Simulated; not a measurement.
# Simulated STM of OH on Pd(100), top site, part 2 of 2

Wanted: filled- and empty-state images of OH on Pd(100), top site.

Plane-wave DFT, PBE-D3(BJ), built-in PAW (the session's first sound run).

So far, work function, upper face (eV): step 2 (relaxing the slab) 4.94.

## 3. Band densities for the images (continued)

Band density in the ca plane at fractional y = 0.000, with atoms of Pd and O and H within 0.2 Å of it.

Ten steps, logarithmic in the rise over the least value, from '0' (0.0 Å⁻³) to '9' (3.1 Å⁻³), each cell a mean:
```
13689985210125788733785210000000000000000000
12467763111124566412564210000000000000000000
11344431112112333211232100000000000000000000
01233211112111122210111000000000000000000000
12344432111112344321000000000000000000000000
12567764211125777642000000000000000000000000
13689985210136999852100000000000000000000000
13689986210137999853100000000000000000000000
13578874211125788642100000000000000000000000
12345532111113455431000000000000000000000000
01233211122111233321000000000000000000000000
01233321112111334321000000000000000000000000
12466653111124676532100000000000000000000000
13689985210136899752100000000000000000000000
13689996310137999853100000000000000000000000
13578875210136888742100000000000000000000000
12456653111113566431000000000000000000000000
01233321112111223211000000000000000000000000
01233221112111222211121000000000000000000000
12355542111113455312443100000000000000000000
13578875211124788623785210000000000000000000
13699996310135899732784210000000000000000000
```
Columns run along c (16.0 Å, from fractional 0.29 to 0.96 of the cell), rows up along a (8.3 Å). Atoms in or near the plane, at fractional coordinates: Pd at (0.36, 0.00), Pd at (0.36, 0.33), Pd at (0.36, 0.67), Pd at (0.52, 0.00), Pd at (0.52, 0.34), Pd at (0.52, 0.66), O at (0.61, 0.00), H at (0.65, 0.00).

By hand: a state at energy E under a flat barrier decays with κ = 0.512 √(barrier in eV) Å⁻¹. For the window at +0.3 V the mean barrier is 4.97 − (+0.15) = 4.82 eV, so κ = 1.12 Å⁻¹ for states at the zone centre; the fit gives 1.24 Å⁻¹. It is larger, as for states with momentum along the surface, which decay faster.

Over the biases and setpoints the corrugation runs from 0.77 to 1.6 Å.

## 4. Varying the input

A run with a changed input: it repeats the earlier run that gave the images with kpoints.mp_grid.grid from [8, 8, 1] to [2, 2, 1]; its output block differs too.

Input file input.yaml:

```yaml
crystal:
  lattice:
    - [8.2519361364, 0.0, 0.0]
    - [0.0, 8.2519361364, 0.0]
    - [0.0, 0.0, 23.76907]
  atoms:
    - { symbol: Pd, position: [0.0, 0.0, 0.3576075968] }
    - { symbol: Pd, position: [0.0, 0.33333333, 0.3576075968] }
    - { symbol: Pd, position: [0.0, 0.66666667, 0.3576075968] }
    - { symbol: Pd, position: [0.33333333, 0.0, 0.3576075968] }
    - { symbol: Pd, position: [0.33333333, 0.33333333, 0.3576075968] }
    - { symbol: Pd, position: [0.33333333, 0.66666667, 0.3576075968] }
    - { symbol: Pd, position: [0.66666667, 0.0, 0.3576075968] }
    - { symbol: Pd, position: [0.66666667, 0.33333333, 0.3576075968] }
[... 17 atom lines left out ...]
    - { symbol: Pd, position: [0.6659801419, 0.3340198581, 0.5215022082] }
    - { symbol: Pd, position: [0.6659801419, 0.6659801419, 0.5215022082] }
    - { symbol: O, position: [0.0, 0.0, 0.605408401] }
    - { symbol: H, position: [0.0, 0.0, 0.6459851678] }
kpoints:
  mp_grid: { grid: [2, 2, 1] }
hamiltonian:
  xc: pbe
  dispersion: d3bj
scf:
  occupations: { method: fermi_dirac, width: 0.05 }
  convergence: { dr2_threshold: 1.0e-09 }
  n_extra_bands: 52
efield:
  axis: 3
  dipole_correction: true
  ramp_position: 0.97
  ramp_width: 0.06
output:
  band_densities: [{ e_range: [-1.0, 0] }, { e_range: [0, 1.0] }]
  write_potential: true
  write_density: true
  volumetric_format: npy
basis:
  ecutwfc: "600 eV"
```

Started as:

```sh
dft run input.yaml --threads 4 --pin off --max-ram 12288MiB --backend cpu --events-out ev --progress --plain --runs-dir out
```

Wall time 98 s (4 threads of Arm Neoverse V2, shared host); peak memory 9.2 GiB.

```tsv
quantity	this run	earlier run	difference
work function, upper face (eV)	4.869	4.968	-0.099
work function, lower face (eV)	4.997	5.094	-0.097
dipole along the normal (e·Å)	0.04826	0.04741	8.5e-4
decay constant at -1 V (Å⁻¹)	1.299	1.312	-0.013
corrugation at -1 V, setpoint from 3.5 Å (Å)	0.9966	0.9345	0.062
decay constant at +1 V (Å⁻¹)	1.126	1.192	-0.066
corrugation at +1 V, setpoint from 3.5 Å (Å)	1.155	1.247	-0.092
```

What moves beyond 0.01 in its unit (for the dipole 0.5 % and 5e-5 e·Å, for corrugations under 0.1 Å a tenth of their size): work function, upper face (-0.0988 eV), work function, lower face (-0.0966 eV), corrugation at +1 V, setpoint from 3.5 Å (-0.092 Å), decay constant at +1 V (-0.0661 Å⁻¹) and corrugation at -1 V, setpoint from 3.5 Å (+0.0621 Å), among others.

The change shows in the results, which are not taken further.

## 5. Varying the input

An input spoilt on purpose, to show how the run answers: it repeats the earlier run that gave the images with scf.n_extra_bands from 52 to 0 and scf.occupations from method: fermi_dirac, width: 0.05 to method: fermi_dirac, width: 0.3, and scf.max_iter set to 100; its output block differs too.

input.yaml, as its differences from that of step 4:

```diff
@@ -36,3 +36,3 @@
 kpoints:
-  mp_grid: { grid: [2, 2, 1] }
+  mp_grid: { grid: [8, 8, 1] }
 hamiltonian:
@@ -41,5 +41,6 @@
 scf:
-  occupations: { method: fermi_dirac, width: 0.05 }
+  occupations: { method: fermi_dirac, width: 0.3 }
   convergence: { dr2_threshold: 1.0e-09 }
-  n_extra_bands: 52
+  n_extra_bands: 0
+  max_iter: 100
 efield:
```

Run time: 0.06 s. Hardware: 4 threads; peak memory 0.072 GiB.

The input was rejected at the start.

The program's message: “Error: inconsistent input (scf.n_extra_bands, scf.occupations.method): n_bands = 247 leaves no empty band above the 247 bands per channel that the deck's 493 electrons occupy, and the occupations sear …”

The fault put into the input: too few bands.

## 6. Results

```yaml
work_function: 4.97 eV
filled_states_sample_bias_minus_0p3_v_setpoint_the_mean_density_at_3p5_a: corrugation 0.96 Å, highest over H
filled_states_sample_bias_minus_1_v_setpoint_the_mean_density_at_3p5_a: corrugation 0.93 Å, highest over H
filled_states_sample_bias_minus_2_v_setpoint_the_mean_density_at_3p5_a: corrugation 0.92 Å, highest over H
empty_states_sample_bias_plus_0p3_v_setpoint_the_mean_density_at_3p5_a: corrugation 1.6 Å, highest over H
empty_states_sample_bias_plus_1_v_setpoint_the_mean_density_at_3p5_a: corrugation 1.2 Å, highest over H
empty_states_sample_bias_plus_2_v_setpoint_the_mean_density_at_3p5_a: corrugation 0.77 Å, highest over H
```

In words: The bright spots lie over H in the filled states and over H in the empty states, with corrugations from 0.77 to 1.6 Å. Between 3 and 5 Å the density falls as exp(−2κz) with κ from 1.03 to 1.33 Å⁻¹, so the current drops by a factor of 7.9 to 14 per ångström. The Tersoff-Hamann model takes an s-wave tip and leaves out forces between tip and sample. The in-plane cell was held at the value typed in, not relaxed. Spin-orbit coupling is left out, which matters for the bands of elements this heavy.

[Logs are printed without paths, hosts, clocks, repeated set-up lines and the standing remarks that a program may print on its own settings, such as how far it seeks lower states.]

[Hosts, paths, dates, database ids (printed as entryN), source tags and the programs' standing remarks are cut or masked in the printed files.]
